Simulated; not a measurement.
Entries from a set of simulations; values are calculated unless marked as measured.

### BiN (model cell, started as CsCl type): from the cell to its phonons

It takes space group Pm-3m (No. 221, cubic). Conventional cell: a = 3.138 Å, b = 3.138 Å, c = 3.138 Å, α = 90.00°, β = 90.00°, γ = 90.00°. Nearest to Bi lie 8 N at 2.72 Å. Nearest to N lie 8 Bi at 2.72 Å. Farther neighbours and most contacts between anions are not listed.

```xyz
2
Lattice="3.1376 0.0000 0.0000 0.0000 3.1376 0.0000 0.0000 0.0000 3.1376" Properties=species:S:1:pos:R:3 pbc="T T T"
Bi    0.0000    0.0000    0.0000
N     1.5688    1.5688    1.5688
```

| Quantity | Value |
| --- | --- |
| method | DFT PBEsol, scalar-relativistic, plane waves, PAW |
| program | unnamed code |
| settings of one run | cutoff 420 eV, 16×16×16 k-mesh, 4×4×4 q-mesh, Methfessel-Paxton occupations, smearing width 0.2 eV |
| cost | 2 runs, 6.3 min in all on 4 threads of Arm Neoverse V2, shared host (the runs of this entry) |
| notes | The structure was built from a prototype and need not be the compound’s stable phase. The program’s warnings: eigensolver not converged and vibrations at or below zero. With no gap, or one that is small against the smearing, the frequencies hang on the k mesh and the smearing, most of all near Kohn anomalies. Spin-orbit coupling is left out, which can matter for the heavy elements here. A phonon run warned that its eigensolver left some bands unconverged in a pass. The starting cell was built on a prototype and not taken from a measurement, so the phase need not exist. These are harmonic frequencies at zero temperature: anharmonic shifts, linewidths and thermal expansion are left out. |
| space group (within 0.01 Å) | Pm-3m |
| volume per atom | 15.4 Å³ |
| electronic character | no gap on this mesh |
| highest optical mode at the zone centre (no LO-TO term) | -250 cm⁻¹ |
| lowest optical zone-centre mode | -250 cm⁻¹ |
| lowest mode on the q mesh (acoustic modes at Γ apart) | -256 cm⁻¹ |
| highest frequency on the path or at a solved wavevector | 321 cm⁻¹ |
| imaginary modes on the 4×4×4 q mesh | yes |

Modes are clearly imaginary (beyond 10i cm⁻¹) at 8 of the 10 irreducible wavevectors, most at q = (0, -0.5, -0.5) (255.5i cm⁻¹), so this structure is not a minimum of the energy. The optical modes at Γ form one degenerate level at -250 cm⁻¹ (negative means imaginary).

[Logs are printed without paths, hosts, clocks, repeated set-up lines and the standing remarks that a program may print on its own settings, such as how far it seeks lower states.]

[Hosts, paths, dates, database ids (printed as entryN), source tags and the programs' standing remarks are cut or masked in the printed files.]
